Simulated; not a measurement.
Records of electronic-structure calculations.

```
! title: Au(111) + 2 layers Pd(111) / 5.0 Å vacuum / Au(111) under bias
! method: plane-wave DFT, PBE, PAW files; density and current solved under bias between two reservoirs (Landauer), atoms on ideal sites; PAW set soft_1 (and 1 further level or step)
! program: unnamed code
! settings of one run: cutoff 420 eV, 8×8×1 k-mesh, Fermi-Dirac occupations, smearing width 0.1 eV, lead face Au(111), overlayer Pd(111), overlayer layers 2, gap 5 A, plane to plane, PAW set soft 1
! cost: 2 runs, 16 min in all on 4 threads of Arm Neoverse V1, shared host (the runs of this entry)
! notes: The program’s warnings: xc potential rough in thin density. Spin-orbit coupling is left out, which matters for Au.
! conductance at 0 V: 3.8e13 S/m²
! current density at -1 V: -3.32e13 A/m²
! current density at -0.5 V: -1.83e13 A/m²
! current density at 0.5 V: 3.28e13 A/m²
! current density at 1 V: 5.40e13 A/m²
! voltage drop at 1 V: 0.948 V
CELL_PARAMETERS angstrom
2.88376 0.00000 0.00000
-1.44188 2.49741 0.00000
0.00000 0.00000 70.33340
ATOMIC_POSITIONS crystal
Au 0.00000 0.00000 0.09953
Au 0.33333 0.66667 0.13300
Au 0.66667 0.33333 0.16648
Au 0.00000 0.00000 0.19996
Au 0.33333 0.66667 0.23344
Au 0.66667 0.33333 0.26691
Au 0.00000 0.00000 0.30039
Au 0.33333 0.66667 0.33387
Au 0.66667 0.33333 0.36735
Au 0.00000 0.00000 0.40082
Au 0.33333 0.66667 0.43430
Pd 0.66667 0.33333 0.46556
Pd 0.00000 0.00000 0.49461
Au 0.66667 0.33333 0.56570
Au 0.00000 0.00000 0.59918
Au 0.33333 0.66667 0.63265
Au 0.66667 0.33333 0.66613
Au 0.00000 0.00000 0.69961
Au 0.33333 0.66667 0.73309
Au 0.66667 0.33333 0.76656
Au 0.00000 0.00000 0.80004
Au 0.33333 0.66667 0.83352
Au 0.66667 0.33333 0.86700
Au 0.00000 0.00000 0.90047
```

[Logs are printed without paths, hosts, clocks, repeated set-up lines and the standing remarks that a program may print on its own settings, such as how far it seeks lower states.]

[Hosts, paths, dates, database ids (printed as entryN), source tags and the programs' standing remarks are cut or masked in the printed files.]
